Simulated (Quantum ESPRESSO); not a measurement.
# GaAs: band edges, effective masses and transport, part 4 of 6

Aim: where do the bands of GaAs have their extrema, how heavy are electrons and holes, and what Seebeck coefficient follows?

Quantum ESPRESSO 7.5; DFT PBEsol, scalar-relativistic, plane waves, GBRV ultrasoft pseudopotentials.

So far, gap on the ground-state mesh (eV): step 2 (a first look on a coarse mesh) 0.450; step 3 (relaxation) 0.442. The relaxed cell has a = 5.656 Å (conventional setting).

## (5) Band mesh and path

A mesh of 18×18×18 points at fixed density shows where the extrema lie and feeds the interpolation.

Input file nscf.in:

```
 &control
  verbosity = 'high'
    calculation='nscf',
    prefix='x',
    outdir='./tmp',
    pseudo_dir='./pseudo',
 /
 &system
  nbnd = 20
    ibrav=0,
    nat=2,
    ntyp=2,
    ecutwfc=45.0,
    ecutrho=270.0,
    occupations='fixed',
 /
 &electrons
  diago_full_acc = .true.
  diago_thr_init = 1.0d-9
    conv_thr=1.0d-12,
    mixing_beta=0.7,
    electron_maxstep=100,
 /
ATOMIC_SPECIES
 Ga     69.7230  Ga.upf
 As     74.9216  As.upf
CELL_PARAMETERS angstrom
     0.000000000    2.827987148    2.827987148
     2.827987148    0.000000000    2.827987148
     2.827987148    2.827987148    0.000000000
ATOMIC_POSITIONS crystal
 Ga     0.000000000   0.000000000   0.000000000
 As     0.250000000   0.250000000   0.250000000
K_POINTS automatic
 18 18 18 0 0 0
```

Run with:

```
> OMP_NUM_THREADS=1 mpirun -n 8 pw.x -nk 8 -in nscf.in > nscf.out
```

The program printed:

```text
[banner, memory and clock lines left out]
Program PWSCF v.7.5

     Atomic positions and unit cell read from directory:
     ./tmp/x.save/

     Message from routine setup:
     using ibrav=0 with symmetry is DISCOURAGED, use correct ibrav instead

     G-vector sticks info

     bravais-lattice index     =            0
     lattice parameter (alat)  =       7.5577  a.u.
     unit-cell volume          =     305.2523 (a.u.)^3
     number of atoms/cell      =            2
     number of atomic types    =            2
     number of electrons       =        24.00
     number of Kohn-Sham states=           20
     kinetic-energy cutoff     =      45.0000  Ry
     charge density cutoff     =     270.0000  Ry
     Exchange-correlation= SLA  PW   PSX  PSC
                           (   1   4  10   8   0   0   0)

     celldm(1)=   7.557729  celldm(2)=   0.000000  celldm(3)=   0.000000
     celldm(4)=   0.000000  celldm(5)=   0.000000  celldm(6)=   0.000000

     crystal axes: (cart. coord. in units of alat)
               a(1) = (   0.000000   0.707107   0.707107 )
               a(2) = (   0.707107   0.000000   0.707107 )
               a(3) = (   0.707107   0.707107   0.000000 )

     reciprocal axes: (cart. coord. in units 2 pi/alat)
               b(1) = ( -0.707107  0.707107  0.707107 )
               b(2) = (  0.707107 -0.707107  0.707107 )
               b(3) = (  0.707107  0.707107 -0.707107 )

     PseudoPot. # 1 for Ga read from file:
     ./pseudo/Ga.upf
     Pseudo is Ultrasoft + core correction, Zval = 19.0
     Using radial grid of  871 points,  6 beta functions with:
                l(1) =   0
                l(2) =   0
                l(3) =   1
                l(4) =   1
                l(5) =   2
                l(6) =   2
     Q(r) pseudized with  8 coefficients,  rinner =    1.250   1.250   1.250
                                                       1.250   1.250

     PseudoPot. # 2 for As read from file:
     ./pseudo/As.upf
     Pseudo is Ultrasoft + core correction, Zval =  5.0
     Using radial grid of  875 points,  6 beta functions with:
                l(1) =   0
                l(2) =   0
                l(3) =   1
                l(4) =   1
                l(5) =   2
                l(6) =   2
     Q(r) pseudized with  8 coefficients,  rinner =    1.300   1.300   1.300
                                                       1.300   1.300

     atomic species   valence    mass     pseudopotential
     Ga               19.00    69.72300     Ga( 1.00)
     As                5.00    74.92160     As( 1.00)

     24 Sym. Ops. (no inversion) found

   Cartesian axes

     site n.     atom                  positions (alat units)
         1        Ga     tau(   1) = (   0.0000000   0.0000000   0.0000000  )
         2        As     tau(   2) = (   0.3535534   0.3535534   0.3535534  )

   Crystallographic axes

     site n.     atom                  positions (cryst. coord.)
         1        Ga     tau(   1) = (  0.0000000  0.0000000  0.0000000  )
         2        As     tau(   2) = (  0.2500000  0.2500000  0.2500000  )

     number of k points=   195
                       cart. coord. in units 2pi/alat
        k(    1) = (   0.0000000   0.0000000   0.0000000), wk =   0.0003429
        k(    2) = (   0.0392837   0.0392837  -0.0392837), wk =   0.0027435
        k(    3) = (   0.0785674   0.0785674  -0.0785674), wk =   0.0027435
        k(    4) = (   0.1178511   0.1178511  -0.1178511), wk =   0.0027435
        k(    5) = (   0.1571348   0.1571348  -0.1571348), wk =   0.0027435
        k(    6) = (   0.1964186   0.1964186  -0.1964186), wk =   0.0027435
        [...]

                       cryst. coord.
        k(    1) = (   0.0000000   0.0000000   0.0000000), wk =   0.0003429
        k(    2) = (  -0.0000000  -0.0000000   0.0555556), wk =   0.0027435
        k(    3) = (  -0.0000000  -0.0000000   0.1111111), wk =   0.0027435
        k(    4) = (   0.0000000   0.0000000   0.1666667), wk =   0.0027435
        k(    5) = (  -0.0000000  -0.0000000   0.2222222), wk =   0.0027435
        k(    6) = (  -0.0000000  -0.0000000   0.2777778), wk =   0.0027435
        [...]

     Dense  grid:    22995 G-vectors     FFT dimensions: (  40,  40,  40)

     Smooth grid:    12387 G-vectors     FFT dimensions: (  36,  36,  36)

     Dynamical RAM for                 wfc:       0.47 MB

     Dynamical RAM for     wfc (w. buffer):       0.47 MB

     Dynamical RAM for           str. fact:       0.70 MB

     Dynamical RAM for           local pot:       0.00 MB

     Dynamical RAM for          nlocal pot:       0.85 MB

     Dynamical RAM for                qrad:       2.64 MB

     Dynamical RAM for          rho,v,vnew:       2.52 MB

     Dynamical RAM for           G-vectors:       1.41 MB

     Dynamical RAM for          h,s,v(r/c):       0.07 MB

     Dynamical RAM for          <psi|beta>:       0.01 MB

     Dynamical RAM for                 psi:       0.95 MB

     Dynamical RAM for                hpsi:       0.95 MB

     Dynamical RAM for                spsi:       0.95 MB

     Dynamical RAM for      wfcinit/wfcrot:       0.96 MB

     Dynamical RAM for           addusdens:       8.51 MB

     The potential is recalculated from file :
     ./tmp/x.save/charge-density

     Starting wfcs are   16 randomized atomic wfcs +    4 random wfcs

     Band Structure Calculation
     Davidson diagonalization with overlap

     Computing kpt #:     1  of    25 on this pool

     Computing kpt #:     2  of    25 on this pool

     Computing kpt #:     3  of    25 on this pool

     Computing kpt #:     4  of    25 on this pool

     Computing kpt #:     5  of    25 on this pool

     Computing kpt #:     6  of    25 on this pool

     Computing kpt #:     7  of    25 on this pool

     Computing kpt #:     8  of    25 on this pool

     Computing kpt #:     9  of    25 on this pool

     Computing kpt #:    10  of    25 on this pool

     Computing kpt #:    11  of    25 on this pool

     Computing kpt #:    12  of    25 on this pool

     Computing kpt #:    13  of    25 on this pool

     Computing kpt #:    14  of    25 on this pool

     Computing kpt #:    15  of    25 on this pool

     Computing kpt #:    16  of    25 on this pool

     Computing kpt #:    17  of    25 on this pool

     Computing kpt #:    18  of    25 on this pool

     Computing kpt #:    19  of    25 on this pool

     Computing kpt #:    20  of    25 on this pool

     Computing kpt #:    21  of    25 on this pool

     Computing kpt #:    22  of    25 on this pool

     Computing kpt #:    23  of    25 on this pool

     Computing kpt #:    24  of    25 on this pool

     Computing kpt #:    25  of    25 on this pool

     ethr =  1.00E-09,  avg # of iterations = 37.0

     End of band structure calculation

          k = 0.0000 0.0000 0.0000 (  1471 PWs)   bands (ev):

   -86.9822 -86.9822 -86.9822  -7.5956  -7.5956  -7.5956  -7.5151  -7.5151
    -5.6088   7.1401   7.1401   7.1401   7.5820  10.8404  10.8404  10.8404
    14.5729  17.2726  17.2726  18.6231

          k = 0.0393 0.0393-0.0393 (  1516 PWs)   bands (ev):

   -86.9831 -86.9826 -86.9826  -7.5986  -7.5949  -7.5949  -7.5152  -7.5152
    -5.5720   6.3901   7.0873   7.0873   8.1733  10.8890  10.9192  10.9192
    14.7978  16.9555  16.9555  18.4038

          k = 0.0786 0.0786-0.0786 (  1528 PWs)   bands (ev):

   -86.9832 -86.9828 -86.9828  -7.6070  -7.5927  -7.5927  -7.5153  -7.5153
    -5.4631   5.4015   6.9468   6.9468   8.6254  11.1267  11.1267  11.1578
    15.3709  16.4793  16.4793  17.9989

          k = 0.1179 0.1179-0.1179 (  1537 PWs)   bands (ev):

   -86.9833 -86.9829 -86.9829  -7.6192  -7.5896  -7.5896  -7.5153  -7.5153
    -5.2864   4.4016   6.7574   6.7574   8.7158  11.3905  11.3905  11.7578
    15.9603  16.1477  16.1477  17.8550

     [... levels at further points cut ...]
          k =-0.7071 0.3143-0.0000 (  1568 PWs)   bands (ev):

   -86.9836 -86.9836 -86.9833  -7.6972  -7.5636  -7.5502  -7.5269  -7.5103
    -3.0336   0.4781   3.5971   3.7808  11.4084  11.4975  12.8863  13.3499
    18.1556  19.3843  20.3980  20.8635

     highest occupied, lowest unoccupied level (ev):     7.1401    7.5820

     XML data file, pseudopotentials, collected wavefunctions
```

Elapsed: 11 s, on 8 MPI ranks of Arm Neoverse V2, shared host; peak memory 0.08 GiB.

This step gave:

```yaml
gap_on_the_band_mesh: 0.4419 eV
```

## (6) Bands along a path

Eigenvalues along a path through the zone show the dispersion between the points of the mesh.

A path through the symmetry points, for the eye.

bands.in, as its differences from nscf.in of step 5:

```diff
@@ -2,3 +2,3 @@
   verbosity = 'high'
-    calculation='nscf',
+    calculation='bands',
     prefix='x',
@@ -33,3 +33,12 @@
  As     0.250000000   0.250000000   0.250000000
-K_POINTS automatic
- 18 18 18 0 0 0
+K_POINTS crystal
+ 50
+   0.000000000  0.000000000  0.000000000 1
+  -0.062500000 -0.062500000  0.000000000 1
+  -0.125000000 -0.125000000  0.000000000 1
+  -0.187500000 -0.187500000  0.000000000 1
+  -0.250000000 -0.250000000  0.000000000 1
+  -0.312500000 -0.312500000  0.000000000 1
+  -0.375000000 -0.375000000  0.000000000 1
+  -0.437500000 -0.437500000  0.000000000 1
+      [... 42 more points cut here ...]
```

Run with:

```
> OMP_NUM_THREADS=1 mpirun -n 8 pw.x -nk 8 -in bands.in > bands.out
```

The program printed:

```text
[banner, memory and clock lines left out]
Program PWSCF v.7.5

     Atomic positions and unit cell read from directory:
     ./tmp/x.save/

     Message from routine setup:
     using ibrav=0 with symmetry is DISCOURAGED, use correct ibrav instead

     G-vector sticks info

     bravais-lattice index     =            0
     lattice parameter (alat)  =       7.5577  a.u.
     unit-cell volume          =     305.2523 (a.u.)^3
     number of atoms/cell      =            2
     number of atomic types    =            2
     number of electrons       =        24.00
     number of Kohn-Sham states=           20
     kinetic-energy cutoff     =      45.0000  Ry
     charge density cutoff     =     270.0000  Ry
     Exchange-correlation= SLA  PW   PSX  PSC
                           (   1   4  10   8   0   0   0)

     celldm(1)=   7.557729  celldm(2)=   0.000000  celldm(3)=   0.000000
     celldm(4)=   0.000000  celldm(5)=   0.000000  celldm(6)=   0.000000

     crystal axes: (cart. coord. in units of alat)
               a(1) = (   0.000000   0.707107   0.707107 )
               a(2) = (   0.707107   0.000000   0.707107 )
               a(3) = (   0.707107   0.707107   0.000000 )

     reciprocal axes: (cart. coord. in units 2 pi/alat)
               b(1) = ( -0.707107  0.707107  0.707107 )
               b(2) = (  0.707107 -0.707107  0.707107 )
               b(3) = (  0.707107  0.707107 -0.707107 )

     PseudoPot. # 1 for Ga read from file:
     ./pseudo/Ga.upf
     Pseudo is Ultrasoft + core correction, Zval = 19.0
     Using radial grid of  871 points,  6 beta functions with:
                l(1) =   0
                l(2) =   0
                l(3) =   1
                l(4) =   1
                l(5) =   2
                l(6) =   2
     Q(r) pseudized with  8 coefficients,  rinner =    1.250   1.250   1.250
                                                       1.250   1.250

     PseudoPot. # 2 for As read from file:
     ./pseudo/As.upf
     Pseudo is Ultrasoft + core correction, Zval =  5.0
     Using radial grid of  875 points,  6 beta functions with:
                l(1) =   0
                l(2) =   0
                l(3) =   1
                l(4) =   1
                l(5) =   2
                l(6) =   2
     Q(r) pseudized with  8 coefficients,  rinner =    1.300   1.300   1.300
                                                       1.300   1.300

     atomic species   valence    mass     pseudopotential
     Ga               19.00    69.72300     Ga( 1.00)
     As                5.00    74.92160     As( 1.00)

     24 Sym. Ops. (no inversion) found

   Cartesian axes

     site n.     atom                  positions (alat units)
         1        Ga     tau(   1) = (   0.0000000   0.0000000   0.0000000  )
         2        As     tau(   2) = (   0.3535534   0.3535534   0.3535534  )

   Crystallographic axes

     site n.     atom                  positions (cryst. coord.)
         1        Ga     tau(   1) = (  0.0000000  0.0000000  0.0000000  )
         2        As     tau(   2) = (  0.2500000  0.2500000  0.2500000  )

     number of k points=    50
                       cart. coord. in units 2pi/alat
        k(    1) = (   0.0000000   0.0000000   0.0000000), wk =   0.0400000
        k(    2) = (   0.0000000   0.0000000  -0.0883883), wk =   0.0400000
        k(    3) = (   0.0000000   0.0000000  -0.1767767), wk =   0.0400000
        k(    4) = (  -0.0000000   0.0000000  -0.2651650), wk =   0.0400000
        k(    5) = (   0.0000000   0.0000000  -0.3535534), wk =   0.0400000
        k(    6) = (   0.0000000  -0.0000000  -0.4419417), wk =   0.0400000
        [...]

                       cryst. coord.
        k(    1) = (   0.0000000   0.0000000   0.0000000), wk =   0.0400000
        k(    2) = (  -0.0625000  -0.0625000   0.0000000), wk =   0.0400000
        k(    3) = (  -0.1250000  -0.1250000   0.0000000), wk =   0.0400000
        k(    4) = (  -0.1875000  -0.1875000   0.0000000), wk =   0.0400000
        k(    5) = (  -0.2500000  -0.2500000   0.0000000), wk =   0.0400000
        k(    6) = (  -0.3125000  -0.3125000   0.0000000), wk =   0.0400000
        [...]

     Dense  grid:    22995 G-vectors     FFT dimensions: (  40,  40,  40)

     Smooth grid:    12387 G-vectors     FFT dimensions: (  36,  36,  36)

     Dynamical RAM for                 wfc:       0.47 MB

     Dynamical RAM for     wfc (w. buffer):       0.47 MB

     Dynamical RAM for           str. fact:       0.70 MB

     Dynamical RAM for           local pot:       0.00 MB

     Dynamical RAM for          nlocal pot:       0.85 MB

     Dynamical RAM for                qrad:       2.64 MB

     Dynamical RAM for          rho,v,vnew:       2.52 MB

     Dynamical RAM for           G-vectors:       1.41 MB

     Dynamical RAM for          h,s,v(r/c):       0.07 MB

     Dynamical RAM for          <psi|beta>:       0.01 MB

     Dynamical RAM for                 psi:       0.95 MB

     Dynamical RAM for                hpsi:       0.95 MB

     Dynamical RAM for                spsi:       0.95 MB

     Dynamical RAM for      wfcinit/wfcrot:       0.96 MB

     Dynamical RAM for           addusdens:       8.51 MB

     The potential is recalculated from file :
     ./tmp/x.save/charge-density

     Starting wfcs are   16 randomized atomic wfcs +    4 random wfcs

     Band Structure Calculation
     Davidson diagonalization with overlap

     Computing kpt #:     1  of     7 on this pool

     Computing kpt #:     2  of     7 on this pool

     Computing kpt #:     3  of     7 on this pool

     Computing kpt #:     4  of     7 on this pool

     Computing kpt #:     5  of     7 on this pool

     Computing kpt #:     6  of     7 on this pool

     Computing kpt #:     7  of     7 on this pool

     ethr =  1.00E-09,  avg # of iterations = 38.6

     End of band structure calculation

          k = 0.0000 0.0000 0.0000 (  1471 PWs)   bands (ev):

   -86.9822 -86.9822 -86.9822  -7.5956  -7.5956  -7.5956  -7.5151  -7.5151
    -5.6088   7.1401   7.1401   7.1401   7.5820  10.8404  10.8404  10.8404
    14.5729  17.2726  17.2726  18.6231

          k = 0.0000 0.0000-0.0884 (  1519 PWs)   bands (ev):

   -86.9832 -86.9826 -86.9826  -7.6017  -7.5938  -7.5938  -7.5158  -7.5146
    -5.5468   6.2147   6.9406   6.9406   8.4951  10.6150  11.1162  11.1162
    14.9397  16.3589  17.3370  18.7578

          k = 0.0000 0.0000-0.1768 (  1531 PWs)   bands (ev):

   -86.9832 -86.9829 -86.9829  -7.6176  -7.5886  -7.5886  -7.5181  -7.5132
    -5.3640   5.1211   6.4770   6.4770   9.4598  10.1660  11.8066  11.8066
    15.0930  15.9123  17.5300  19.1634

          k =-0.0000 0.0000-0.2652 (  1535 PWs)   bands (ev):

   -86.9832 -86.9829 -86.9829  -7.6389  -7.5807  -7.5807  -7.5220  -7.5110
    -5.0691   4.0534   5.9418   5.9418   9.4769  10.3184  12.7138  12.7138
    14.3596  17.1128  17.8510  19.8424

     [... levels at further points cut ...]
          k = 0.0000 0.0000-0.7071 (  1588 PWs)   bands (ev):

   -86.9838 -86.9837 -86.9837  -7.7098  -7.5455  -7.5455  -7.5415  -7.5017
    -3.0913   0.2960   4.4502   4.4502   8.4920   8.7119  17.2922  17.2922
    18.0071  20.3870  20.5171  20.5171

     XML data file, pseudopotentials, collected wavefunctions
```

Wall time 3.9 s (8 MPI ranks); peak memory 0.09 GiB; 31 s of CPU time.

The electronic bands at the labelled points (eV, zero at the Fermi or highest occupied level of the dense run; v1 is the highest filled band, c1 the lowest empty one):

| point | v3 | v2 | v1 | c1 | c2 | c3 | c4 |
| --- | --- | --- | --- | --- | --- | --- | --- |
| Γ | 0.00 | 0.00 | 0.00 | 0.44 | 3.70 | 3.70 | 3.70 |
| halfway | -4.11 | -1.70 | -1.70 | 1.90 | 3.20 | 6.59 | 6.59 |
| X | -6.84 | -2.69 | -2.69 | 1.35 | 1.57 | 10.15 | 10.15 |
| halfway | -6.79 | -3.23 | -2.58 | 1.55 | 2.49 | 9.16 | 9.40 |
| U | -6.66 | -3.90 | -2.27 | 1.87 | 4.57 | 7.90 | 8.04 |
| jump to K | -6.66 | -3.90 | -2.27 | 1.87 | 4.57 | 7.90 | 8.04 |
| halfway | -4.58 | -2.47 | -0.68 | 2.65 | 4.68 | 4.78 | 5.57 |
| Γ | 0.00 | 0.00 | 0.00 | 0.44 | 3.70 | 3.70 | 3.70 |
| halfway | -4.17 | -0.68 | -0.68 | 1.38 | 4.57 | 4.57 | 5.88 |
| L | -6.67 | -1.14 | -1.14 | 0.93 | 4.59 | 4.59 | 7.61 |
| halfway | -6.51 | -3.26 | -1.95 | 2.98 | 4.08 | 6.31 | 7.63 |
| W | -6.66 | -3.57 | -3.38 | 4.59 | 4.63 | 5.36 | 5.95 |
| halfway | -6.76 | -3.17 | -3.07 | 2.46 | 2.69 | 8.10 | 8.30 |
| X | -6.84 | -2.69 | -2.69 | 1.35 | 1.57 | 10.15 | 10.15 |

The electronic bands as a text plot (rows in eV, shown from -6.8 to 3.7 only):

```
    3.5 |++                          +++               +    +
    3.0 |  +++++        +                             +
    2.6 |       ++     +    +++++                    +       +
    2.2 |  +++    +        +     ++++                         +
    1.7 |     ++++ ++++++++              +++        +          ++
    1.3 | +       +++++              +  +   +++   ++            +
    0.8 |                                      +++
    0.4 |+                            ++
    0.0 |**                        ********
   -0.5 |  **                   ***        **
   -0.9 | *                   **   ***  *    ****
   -1.4 |    *              **                   ****
   -1.8 |     **           *     **      **          **
   -2.2 |  **   ***      **        **               *  *
   -2.7 |          ******       *                    *  *      **
   -3.1 |    *         *      **           *          *  *  ***
   -3.5 |               *   **   **                    ******
   -4.0 |     **         ***                *
   -4.4 |                       *
   -4.9 |       **
   -5.3 |                     **             **
   -5.7 |         *                            *
   -6.2 |                   **
   -6.6 |          *********                    *****************
         Γ           X  U|K            Γ         L        W     X
```

On this path the gap is direct, 0.44 eV, with the valence top at Γ and the conduction bottom at Γ.

(Continued in part 5 of 6.)

[Launcher and loader lines and one remark on files are left out of these logs.]

[Logs are printed without paths, hosts, clocks, repeated set-up lines and the standing remarks that a program may print on its own settings, such as how far it seeks lower states.]

[Hosts, paths, dates, database ids (printed as entryN), source tags and the programs' standing remarks are cut or masked in the printed files.]
